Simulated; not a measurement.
# linear Ge chain: one bond drawn out, part 2 of 4

Aim: how does the conductance of a linear Ge chain fall as one bond is opened?

DFT PBEsol, plane waves, PAW; relaxation of a chain's period (the session's first sound run).

So far. Step 2 (Relaxation of atoms and period): The cell's length comes to 2.332 Å with no moment.

## Step 3: Bands of the perfect wire

This step: DFT PBEsol, plane waves, PAW; channels and complex bands of a perfect chain.

At the relaxed period the Bloch states of the perfect chain are found at each energy: those that move forward count the open channels, and those that decay describe how a disturbance dies away inside the wire itself. An energy step of 0.035 eV is under the 0.039 eV that the program asks for its thermal average at 300 K.

The input, input.yaml:

```yaml
crystal:
  lattice:
    - [7.5, 0.0, 0.0]
    - [0.0, 7.5, 0.0]
    - [0.0, 0.0, 2.3318249335]
  atoms:
    - { symbol: Ge, position: [0.5, 0.5, 0.0] }
kpoints:
  mp_grid: { grid: [1, 1, 35] }
scf:
  occupations: { method: fermi_dirac, width: 0.05 }
hamiltonian:
  xc: pbesol
output:
  transmission:
    e_range: [-2, 2]
    de: 0.035
    kmesh: [1, 1]
    reduced_basis: true
    leads: [[0, 0]]
```

Launch:

```
> dft run input.yaml --threads 4 --pin off --max-ram 8192MiB --backend cpu --events-out ev --progress --plain --runs-dir out
```

Numbers of over 12 decimals in the logs are rounded to 6 here.

Log:

```text
[...]
Crystal: 1 atoms, lattice volume = 131.165 Å³
Basis set: ecut = 420 eV, 2527 PW (Γ)
Bands: 11, of which v1, the nominal top of the filled ones, is band 7 counted from 1 (6 counted from 0)
Symmetry: 16 space group operations
[...]
k-points: 18 of 35
[...]
SCF iter   1: F=—  HF=-4251.755438 eV  |F-HF|=—  |Δ(HF+E_count)|=         —  Δρ=2.59e-3  dr2=9.58e-3  ethr=1.77e-3  ⟨swp⟩=5.8  Hψ=1195  notcnv=0
[...]
SCF iter   7: F=-4251.755208 eV  HF=-4251.755208 eV  |F-HF|=2.21e-9  |Δ(HF+E_count)|=   3.09e-8  Δρ=1.43e-6  dr2=3.23e-9  ethr=7.14e-10  ⟨swp⟩=3.7  Hψ=725  notcnv=0
SCF 1 converged in 7 iterations: F = -4251.755208 eV  dr2 = 3.23e-9
[...]
transmission: 3 of 18 steps passed
transmission: 6 of 18 steps passed
[...]
transmission: 18 of 18 steps passed
SCF converged after 7 iterations
Free energy (F): -4251.755208 eV
[...]
Internal energy: -4251.743216 eV  (E = F + TS)
E sigma→0 (E₀):  -4251.749212 eV
Entropy (-TS):   -0.011991 eV (-11.991 meV/atom)
Fermi energy:    -2.674562 eV
[...]
--- Band table (eV; the first three rows and the last of 18) ---
  k-point 0: bands = [... 3 lower, -26.8933, -26.8933, -12.6711, -3.8315, -3.8315, 0.8846, 2.4531, 3.7169]
  k-point 1: bands = [... 3 lower, -26.8955, -26.8955, -12.6497, -3.8078, -3.8078, 0.9066, 2.4755, 3.7391]
  k-point 2: bands = [... 3 lower, -26.9020, -26.9020, -12.5852, -3.7366, -3.7366, 0.9724, 2.5427, 3.8058]
  k-point 17: bands = [... 3 lower, -26.9848, -26.7593, -6.2079, -5.3108, 1.6963, 1.6963, 5.3679, 5.3679]
--- Transmission ---
  basis      : 497 plane waves across, 3 finite elements along
  points     : 1, standing for a mesh of 1 x 1
  filling    : by the input's occupations and mesh, since the crystals that have channels conduct as metals do. If one of these is a semiconductor, that mesh has misplaced its level
  energies   : 115 from -2.000000 to 1.990000 eV about the Fermi level, 0.035000 eV apart; the leads are filled to 0.000000 eV, and channels, transmission and decay are at -0.005000 eV
  crystal 0  : Ge1, at the sites [0, 0], period 2.3318 Å: whole cells are its period
    offset         : up to 0.0000 Å between an atom of the period and one for which it stands
    filled         : 5.3 meV over the level at which it is neutral
    channels       : 3.000000e0 a spin
    conductance    : 4.1323e14 S/m² at 300 K; may be off by some 0.0 % by where its bands' edges are placed, 0.0 % from the distance to neutral
```

Elapsed: 7.6 s, on 4 threads of Arm Neoverse V1, shared host; peak memory 0.41 GiB.

Reading the cycles: dr2 is the Hartree energy of the density residual (eV), the measure of convergence; HF is the Harris–Foulkes estimate of the energy, which meets the free energy F at convergence.

Numbers from this step:

| Quantity | Value |
| --- | --- |
| energy at zero smearing | -4251.7492 eV |
| channels at the energy nearest the Fermi level, one spin | 3 |
| conductance of the lead as this run defines it | 3.000 G₀ |
| band gap | 0 eV |

The open channels of the lead, one spin by energy, zero at the Fermi level:

| energy (eV) | open channels of the lead, one spin |
| --- | --- |
| -2.000 | 1 |
| -1.790 | 1 |
| -1.615 | 1 |
| -1.405 | 1 |
| -1.195 | 1 |
| -0.985 | 3 |
| -0.810 | 3 |
| -0.600 | 3 |
| -0.390 | 3 |
| -0.215 | 3 |
| -0.005 | 3 |
| 0.205 | 3 |
| 0.415 | 3 |
| 0.590 | 3 |
| 0.800 | 3 |
| 1.010 | 3 |
| 1.185 | 3 |
| 1.395 | 3 |
| 1.605 | 3 |
| 1.815 | 3 |

The slowest values at each energy, most degenerate partners merged, listed up to 1.5 1/Å. Im kz of the slowest decaying states against energy, zero at the Fermi level:

| energy (eV) | decay 1 (Å⁻¹) | decay 2 (Å⁻¹) | decay 3 (Å⁻¹) | decay 4 (Å⁻¹) |
| --- | --- | --- | --- | --- |
| -2.000 | 0.456 | 1.22 | 1.37 | 1.50 |
| -1.790 | 0.396 | 1.20 | 1.35 | 1.48 |
| -1.615 | 0.337 | 1.18 | 1.34 | 1.46 |
| -1.405 | 0.248 | 1.15 | 1.32 | 1.44 |
| -1.195 | 0.0974 | 1.13 | 1.29 | 1.42 |
| -0.985 | 1.10 | 1.27 | 1.40 | 1.42 |
| -0.810 | 1.08 | 1.25 | 1.39 | 1.41 |
| -0.600 | 1.06 | 1.23 | 1.37 | 1.39 |
| -0.390 | 1.03 | 1.21 | 1.35 | 1.37 |
| -0.215 | 1.01 | 1.19 | 1.33 | 1.35 |
| -0.005 | 0.977 | 1.17 | 1.31 | 1.33 |
| 0.205 | 0.948 | 1.14 | 1.29 | 1.31 |
| 0.415 | 0.918 | 1.12 | 1.26 | 1.29 |
| 0.590 | 0.892 | 1.10 | 1.25 | 1.28 |
| 0.800 | 0.860 | 1.07 | 1.22 | 1.25 |
| 1.010 | 0.826 | 1.04 | 1.20 | 1.23 |
| 1.185 | 0.798 | 1.02 | 1.18 | 1.21 |
| 1.395 | 0.762 | 0.994 | 1.16 | 1.19 |
| 1.605 | 0.724 | 0.965 | 1.13 | 1.17 |
| 1.815 | 0.684 | 0.936 | 1.11 | 1.15 |

By hand: the program gives 4.1323 × 10^14 S/m² over the cell's cross-section of 56.25 Å² = 5.625 × 10^-19 m², so one cell conducts 2.324 × 10^-4 S. Divided by G0 = 2e²/h = 7.748 × 10^-5 S this is 3.00 G0, a resistance of 4.30 kΩ.

At the computed energy nearest the Fermi level there are 3 channels a spin, and the thermal average gives 3.00 G₀.

## Step 4: The open system, stretch of the bond -0.2 Å

This step: DFT PBEsol, plane waves, PAW; transmission of a junction in a chain.

System of this step: linear Ge chain. The cell holds 13 atoms: 13 Ge. Its edges and angles: a = 7.500 Å, b = 7.500 Å, c = 30.114 Å, α = 90.0°, β = 90.0°, γ = 90.0°. Vacuum lies along a and b. The structure's axis is c.

The cell is now read as a scatterer between two semi-infinite leads, named by two sites one period apart. The scattering states in its self-consistent potential are matched to the leads' states at each energy. One point across is taken, as for a wire in vacuum.

The input, input.yaml:

```yaml
crystal:
  lattice:
    - [7.5, 0.0, 0.0]
    - [0.0, 7.5, 0.0]
    - [0.0, 0.0, 30.113724135]
  atoms:
    - { symbol: Ge, position: [0.5, 0.5, 0.0] }
    - { symbol: Ge, position: [0.5, 0.5, 0.077433961] }
    - { symbol: Ge, position: [0.5, 0.5, 0.154867922] }
    - { symbol: Ge, position: [0.5, 0.5, 0.232301882] }
    - { symbol: Ge, position: [0.5, 0.5, 0.309735843] }
    - { symbol: Ge, position: [0.5, 0.5, 0.387169804] }
    - { symbol: Ge, position: [0.5, 0.5, 0.457962275] }
    - { symbol: Ge, position: [0.5, 0.5, 0.535396235] }
    - { symbol: Ge, position: [0.5, 0.5, 0.612830196] }
    - { symbol: Ge, position: [0.5, 0.5, 0.690264157] }
    - { symbol: Ge, position: [0.5, 0.5, 0.767698118] }
    - { symbol: Ge, position: [0.5, 0.5, 0.845132078] }
    - { symbol: Ge, position: [0.5, 0.5, 0.922566039] }
kpoints:
  mp_grid: { grid: [1, 1, 4] }
scf:
  occupations: { method: fermi_dirac, width: 0.05 }
hamiltonian:
  xc: pbesol
output:
  transmission:
    e_range: [-2, 2]
    de: 0.035
    kmesh: [1, 1]
    reduced_basis: true
    leads: [[12, 0]]
  dos: { projected: true, e_range: [-4, 3] }
  write_potential: true
  write_density: true
  volumetric_format: npy
```

Log:

```text
[...]
Crystal: 13 atoms, lattice volume = 1693.897 Å³
Basis set: ecut = 420 eV, 33125 PW (Γ)
Bands: 110, of which v1, the nominal top of the filled ones, is band 91 counted from 1 (90 counted from 0)
Symmetry: 16 space group operations
[...]
k-points: 3 of 4
[...]
SCF iter   1: F=—  HF=-55272.686748 eV  |F-HF|=—  |Δ(HF+E_count)|=         —  Δρ=2.74e-3  dr2=1.59e-1  ethr=1.77e-3  ⟨swp⟩=5.3  Hψ=1084  notcnv=0  defer=6
[...]
SCF iter   8: F=-55272.682842 eV  HF=-55272.682842 eV  |F-HF|=7.73e-9  |Δ(HF+E_count)|=   1.02e-7  Δρ=1.21e-6  dr2=4.59e-8  ethr=5.49e-11  ⟨swp⟩=11.0  Hψ=997  notcnv=0
SCF 1 converged in 8 iterations: F = -55272.682842 eV  dr2 = 4.59e-8
[...]
transmission: 38 of 228 steps passed
transmission: 76 of 228 steps passed
[...]
transmission: 228 of 228 steps passed
WARN: The output density's exchange-correlation potential varies sharply where the density is thin. Do not read a vacuum level from v_tot or v_xc, or from such a field of the output density. On a cell that repeats whose density bears no net charge and no dipole along the vacuum's axis use v_es (v_loc + v_h of the components); under efield.dipole_correction with no amplitude use v_es + v_field, which holds any externa [...]
SCF converged after 8 iterations
Free energy (F): -55272.682842 eV
[...]
Internal energy: -55272.581286 eV  (E = F + TS)
E sigma→0 (E₀):  -55272.632064 eV
Entropy (-TS):   -0.101557 eV (-7.812 meV/atom)
Fermi energy:    -2.662304 eV
[...]
--- Band table (eV) ---
  k-point 0: bands = [... 87 lower, -3.1775, -3.1235, -3.1235, -2.3345, -2.3345, -2.2703, -2.2703, -2.0848, ... 15 higher]
  k-point 1: bands = [... 87 lower, -3.3113, -2.9681, -2.9681, -2.6749, -2.5450, -2.5450, -2.0414, -2.0414, ... 15 higher]
  k-point 2: bands = [... 87 lower, -3.3839, -3.2466, -2.7880, -2.7880, -2.7452, -2.7452, -1.8030, -1.8030, ... 15 higher]
--- Transmission ---
  basis      : 497 plane waves across, 38 finite elements along
  points     : 1, standing for a mesh of 1 x 1
[...]
crystal 0  : Ge1, at the sites [12, 0], period 2.3318 Å, over 30.31 Å; its Hamiltonian steps by up to 16.2 meV
[...]
filled         : 4.7 meV over the level at which it is neutral
    channels       : 3.000000e0 a spin
[...]
junction   : crystal 0 to crystal 0, -1.86 to 25.92 Å
    transmission   : 2.921269e0 a spin
    error estimate : 6.591533e-4 a spin from the reduction of the transverse basis, at the most 2.431527e-3 at -0.985000 eV
    conductance    : 4.0231e14 S/m² at 300 K (4.0230e14 on every other energy)
    error estimate : 0.0 % from the energy spacing and 0.0 % from band edges of the leads and from resonances (wavevectors taken as independent; lower de), 0.0 % from the reduction of the transverse basis, 0.0 % from the steps of its leads' Hamiltonians or their offsets (lay more layers), 0.0 % from the distance to neutral
    resistance     : 6.5765e-5 Ω µm² beyond half of each lead's own
```

Run time: 38 s. Hardware: 4 threads; peak memory 2.9 GiB.

Numbers from this step:

```yaml
energy_at_zero_smearing: -55272.6321 eV
transmission_at_the_energy_nearest_the_fermi_level_one_spin: 2.921
step_of_the_lead_s_hamiltonian: 16.2 meV
conductance_of_the_junction: 2.921 G₀
```

Transmission, one spin against energy, zero at the Fermi level:

energy (eV), transmission, one spin and a bar from the least value:
```
   -2.000       0.96 
   -1.790       0.96 
   -1.615       0.97 
   -1.405       0.97 
   -1.195       0.97 
   -0.985       2.50 ########################
   -0.810       2.73 ###########################
   -0.600       2.81 ############################
   -0.390       2.88 #############################
   -0.215       2.92 ##############################
   -0.075       2.92 ##############################
   -0.005       2.92 ##############################
    0.205       2.91 ##############################
    0.415       2.89 #############################
    0.590       2.88 #############################
    0.800       2.87 #############################
    1.010       2.87 #############################
    1.185       2.86 #############################
    1.395       2.86 #############################
    1.605       2.86 #############################
    1.815       2.86 #############################
```

The open channels of the lead, one spin by energy, zero at the Fermi level:

(Unchanged from step 3.)

Projected DOS an atom over height of the atomic layer and energy from the Fermi level. Layers: Ge Ge Ge Ge Ge Ge Ge Ge Ge Ge Ge Ge Ge (hydrogen named only where alone); broadened by a Gaussian of 0.15 eV, since few k-points sample the long cell.

Ten even steps from '0' (0.04 states/eV) to '9' (2.37 states/eV), each cell a mean:
```
1221211212213
1322222222313
2222322322222
3132322323131
2222322322222
2433422433424
3323322332333
4434422443443
4456433465445
6786455468766
7765699656777
2222355322222
0000000000000
0000000000000
0000000000000
0000000000000
0000000000000
0000000000000
0000000000000
0000000000000
0000000000000
0000000000000
```
Columns: height of the atomic layer (Å) from 6.9e-9 to 27.8; rows upwards: energy from the Fermi level (eV) from -3.98 to 1.47.

By hand: the program gives 4.0231 × 10^14 S/m² over the cell's cross-section of 56.25 Å² = 5.625 × 10^-19 m², so one cell conducts 2.263 × 10^-4 S. Divided by G0 = 2e²/h = 7.748 × 10^-5 S this is 2.92 G0, a resistance of 4.42 kΩ.

The conductance is 2.92 G₀, with 3 channels a spin open in the lead. The lead's Hamiltonian steps by 16.2 meV, which the program lets pass, though it counts in the error estimate.

## Step 5: Transmission between the leads, stretch of the bond 0.3 Å

The bond is now opened by 0.3 Å, the other bonds kept.

The cell differs from the one that the last finished run ended in (c 30.114 → 30.614 Å).

input.yaml, the sections that differ from step 4:

```yaml
crystal:
  lattice:
    - [7.5, 0.0, 0.0]
    - [0.0, 7.5, 0.0]
    - [0.0, 0.0, 30.613724135]
  atoms:
    - { symbol: Ge, position: [0.5, 0.5, 0.0] }
    - { symbol: Ge, position: [0.5, 0.5, 0.076169267] }
    - { symbol: Ge, position: [0.5, 0.5, 0.152338534] }
    - { symbol: Ge, position: [0.5, 0.5, 0.228507802] }
    - { symbol: Ge, position: [0.5, 0.5, 0.304677069] }
    - { symbol: Ge, position: [0.5, 0.5, 0.380846336] }
    - { symbol: Ge, position: [0.5, 0.5, 0.46681513] }
    - { symbol: Ge, position: [0.5, 0.5, 0.542984397] }
    - { symbol: Ge, position: [0.5, 0.5, 0.619153664] }
    - { symbol: Ge, position: [0.5, 0.5, 0.695322931] }
    - { symbol: Ge, position: [0.5, 0.5, 0.771492198] }
    - { symbol: Ge, position: [0.5, 0.5, 0.847661466] }
    - { symbol: Ge, position: [0.5, 0.5, 0.923830733] }
# kpoints, scf, hamiltonian, output: as in step 4
```

Log:

```text
[...]
Crystal: 13 atoms, lattice volume = 1722.022 Å³
Basis set: ecut = 420 eV, 33727 PW (Γ)
Bands: 110, of which v1, the nominal top of the filled ones, is band 91 counted from 1 (90 counted from 0)
Symmetry: 16 space group operations
[...]
k-points: 3 of 4
[...]
SCF iter   1: F=—  HF=-55272.782477 eV  |F-HF|=—  |Δ(HF+E_count)|=         —  Δρ=2.62e-3  dr2=3.65e-1  ethr=1.77e-3  ⟨swp⟩=5.7  Hψ=1104  notcnv=0  defer=7
[...]
SCF iter   8: F=-55272.762279 eV  HF=-55272.762279 eV  |F-HF|=2.08e-8  |Δ(HF+E_count)|=   1.25e-7  Δρ=1.92e-6  dr2=8.07e-8  ethr=5.49e-11  ⟨swp⟩=10.7  Hψ=1160  notcnv=0
SCF 1 converged in 8 iterations: F = -55272.762279 eV  dr2 = 8.07e-8
[...]
transmission: 38 of 228 steps passed
transmission: 76 of 228 steps passed
[...]
transmission: 228 of 228 steps passed
[...]
SCF converged after 8 iterations
Free energy (F): -55272.762279 eV
[...]
Internal energy: -55272.678402 eV  (E = F + TS)
E sigma→0 (E₀):  -55272.720340 eV
Entropy (-TS):   -0.083877 eV (-6.452 meV/atom)
Fermi energy:    -2.684032 eV
[...]
--- Band table (eV) ---
  k-point 0: bands = [... 87 lower, -3.1471, -3.0658, -3.0658, -2.3438, -2.3438, -2.3228, -2.2430, -2.2430, ... 15 higher]
  k-point 1: bands = [... 87 lower, -3.2611, -2.9303, -2.9303, -2.8589, -2.5272, -2.5272, -2.0431, -2.0431, ... 15 higher]
  k-point 2: bands = [... 87 lower, -3.3560, -3.3560, -2.7699, -2.7699, -2.7068, -2.7068, -1.8367, -1.8367, ... 15 higher]
--- Transmission ---
  basis      : 497 plane waves across, 38 finite elements along
  points     : 1, standing for a mesh of 1 x 1
[...]
filled         : 30.7 meV under the level at which it is neutral
    channels       : 3.000000e0 a spin
[...]
junction   : crystal 0 to crystal 0, -1.86 to 26.42 Å
    transmission   : 2.814578e0 a spin
[...]
conductance    : 3.8742e14 S/m² at 300 K (3.8740e14 on every other energy)
[...]
resistance     : 1.6127e-4 Ω µm² beyond half of each lead's own
```

It took 38 s on 4 threads; peak memory 2.9 GiB.

Numbers from this step:

| Quantity | Value |
| --- | --- |
| energy at zero smearing | -55272.7203 eV |
| transmission at the energy nearest the Fermi level, one spin | 2.815 |
| step of the lead's Hamiltonian | 33.5 meV |
| conductance of the junction | 2.813 G₀ |

Table of transmission, one spin by energy, zero at the Fermi level:

| energy (eV) | transmission, one spin |
| --- | --- |
| -2.00 | 0.908 |
| -1.90 | 0.911 |
| -1.79 | 0.914 |
| -1.69 | 0.916 |
| -1.58 | 0.918 |
| -1.48 | 0.920 |
| -1.37 | 0.921 |
| -1.23 | 0.923 |
| -1.12 | 0.924 |
| -1.02 | 1.70 |
| -0.92 | 2.12 |
| -0.81 | 2.35 |
| -0.70 | 2.43 |
| -0.60 | 2.49 |
| -0.49 | 2.58 |
| -0.39 | 2.68 |
| -0.28 | 2.75 |
| -0.18 | 2.80 |
| -0.07 | 2.82 |
| -0.04 | 2.82 |
| -0.01 | 2.81 |
| 0.07 | 2.81 |
| 0.17 | 2.78 |
| 0.28 | 2.76 |
| 0.38 | 2.73 |
| 0.48 | 2.71 |
| 0.59 | 2.70 |
| 0.69 | 2.70 |
| 0.80 | 2.69 |
| 0.91 | 2.69 |
| 1.01 | 2.68 |
| 1.11 | 2.68 |
| 1.22 | 2.67 |
| 1.36 | 2.66 |
| 1.47 | 2.66 |
| 1.57 | 2.66 |
| 1.68 | 2.66 |
| 1.78 | 2.67 |
| 1.89 | 2.68 |
| 1.99 | 2.69 |

Projected DOS an atom over height of the atomic layer and energy from the Fermi level. Layers: Ge Ge Ge Ge Ge Ge Ge Ge Ge Ge Ge Ge Ge (hydrogen named only where alone); broadened by a Gaussian of 0.15 eV, since few k-points sample the long cell.

Values in states/eV, 22 rows by 13 columns, each cell a mean:
```
0.48 0.60 0.69 0.40 0.76 0.76 0.40 0.69 0.60 0.48 0.79 0.36 0.79
0.49 0.72 0.70 0.53 0.81 0.81 0.53 0.70 0.72 0.49 0.91 0.38 0.91
0.74 0.52 0.77 0.49 0.80 0.80 0.49 0.77 0.52 0.74 0.54 0.73 0.54
1.03 0.41 0.97 0.46 0.93 0.93 0.46 0.97 0.41 1.03 0.38 1.05 0.38
0.70 0.61 0.78 0.53 0.87 0.87 0.53 0.78 0.61 0.70 0.67 0.66 0.67
0.65 0.91 0.87 0.69 1.11 1.11 0.69 0.87 0.91 0.65 1.07 0.56 1.07
0.79 1.11 0.72 0.87 1.19 1.19 0.87 0.72 1.11 0.79 0.83 1.01 0.83
1.09 1.08 0.70 1.09 1.36 1.36 1.09 0.70 1.08 1.09 0.91 0.98 0.91
1.34 0.95 1.11 1.62 1.47 1.47 1.62 1.11 0.95 1.34 1.32 1.07 1.32
1.54 1.70 2.17 2.07 1.47 1.47 2.07 2.17 1.70 1.54 1.74 1.83 1.74
1.69 1.76 1.71 1.28 0.82 0.82 1.28 1.71 1.76 1.69 1.64 1.60 1.64
0.51 0.47 0.41 0.31 0.25 0.25 0.31 0.41 0.47 0.51 0.53 0.53 0.53
0.17 0.16 0.15 0.14 0.16 0.16 0.14 0.15 0.16 0.17 0.18 0.18 0.18
0.10 0.09 0.09 0.09 0.10 0.10 0.09 0.09 0.09 0.10 0.10 0.10 0.10
0.10 0.10 0.11 0.11 0.12 0.12 0.11 0.11 0.10 0.10 0.10 0.09 0.10
0.15 0.16 0.16 0.17 0.19 0.19 0.17 0.16 0.16 0.15 0.15 0.14 0.15
0.16 0.16 0.17 0.17 0.19 0.19 0.17 0.17 0.16 0.16 0.16 0.16 0.16
0.13 0.13 0.14 0.14 0.15 0.15 0.14 0.14 0.13 0.13 0.13 0.13 0.13
0.11 0.11 0.11 0.11 0.13 0.13 0.11 0.11 0.11 0.11 0.10 0.10 0.10
0.15 0.15 0.16 0.15 0.19 0.19 0.15 0.16 0.15 0.15 0.15 0.15 0.15
0.17 0.18 0.18 0.18 0.22 0.22 0.18 0.18 0.18 0.17 0.17 0.17 0.17
0.17 0.18 0.19 0.19 0.24 0.24 0.19 0.19 0.18 0.17 0.17 0.17 0.17
```
Columns: height of the atomic layer (Å) from 2.33 to 30.6 (not evenly spaced); rows upwards: energy from the Fermi level (eV) from -3.98 to 1.47.

The conductance is 2.81 G₀, with 3 channels a spin open in the lead. The conductance is 0.96 times that of the last run that gave one. The lead's Hamiltonian steps by 33.5 meV, which the program calls too much for a lead.

(Part 2 of 4 ends here.)

[Logs are printed without paths, hosts, clocks, repeated set-up lines and the standing remarks that a program may print on its own settings, such as how far it seeks lower states.]

[Hosts, paths, dates, database ids (printed as entryN), source tags and the programs' standing remarks are cut or masked in the printed files.]
